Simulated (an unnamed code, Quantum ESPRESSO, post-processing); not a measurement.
Computed results, one entry a study.

```xyz
14
Lattice="7.500 0.000 0.000 0.000 7.500 0.000 0.000 0.000 32.100" Properties=species:S:1:pos:R:3 subject="W chain with one bond drawn out by 0.6 Å: ballistic transmission" method="plane-wave DFT, PBE, JTH PAW pseudopotentials (and 3 further levels or steps)" program="Quantum ESPRESSO 7.5, the unnamed code and post-processing" settings_of_one_run="cutoff 45 Ry, smearing, Marzari-Vanderbilt smearing, smearing width 0.01 Ry, SCF threshold 1.00e-7 Ry, jth-pbe-2.0 potentials, 1×1×3 k-mesh, mpi ranks 4, pools 1, omp threads 1" notes="pwcond’s lead, cut out of the junction cell, has fewer channels than the unnamed code’s near 0.4 and 1.2 eV, so its T is in doubt there. The geometry is as built, not relaxed, and the leads are short. The chain ran without spin polarisation; chains of d metals can be magnetic. Spin-orbit coupling is left out; depending on the atoms that carry the levels of interest, it can split and shift them by tenths of an eV to an eV or more." conductance_from_t_at_the_fermi_level_a_cell="3.75 G₀" lead_channels_per_spin="6.00" the_same_conductance_by_dft="3.64 G₀"
W     3.750    3.750    0.000
W     3.750    3.750    2.250
W     3.750    3.750    4.500
W     3.750    3.750    6.750
W     3.750    3.750    9.000
W     3.750    3.750   11.250
W     3.750    3.750   13.500
W     3.750    3.750   16.350
W     3.750    3.750   18.600
W     3.750    3.750   20.850
W     3.750    3.750   23.100
W     3.750    3.750   25.350
W     3.750    3.750   27.600
W     3.750    3.750   29.850
```

Wall times in the study that this comes from, which may hold more runs than are used here (PBE, W, 14 atoms), on shared hosts:

| program | run | k-mesh | cutoff | hardware | wall time |
| --- | --- | --- | --- | --- | --- |
| unnamed code | SCF and transmission | 1×1×4 | 420 eV | 4 threads of Arm Neoverse N1 | 1.7 min |

Each time is that of one step. Some steps read the files of earlier runs, which need not all be listed here.

[Logs are printed without paths, hosts, clocks, repeated set-up lines and the standing remarks that a program may print on its own settings, such as how far it seeks lower states.]

[Hosts, paths, dates, database ids (printed as entryN), source tags and the programs' standing remarks are cut or masked in the printed files.]

[Maps of the electrostatic potential energy from the unnamed code leave out the sawtooth potential of an applied field or a dipole correction, so their vacuum need not be flat; planar profiles and work functions include it.]
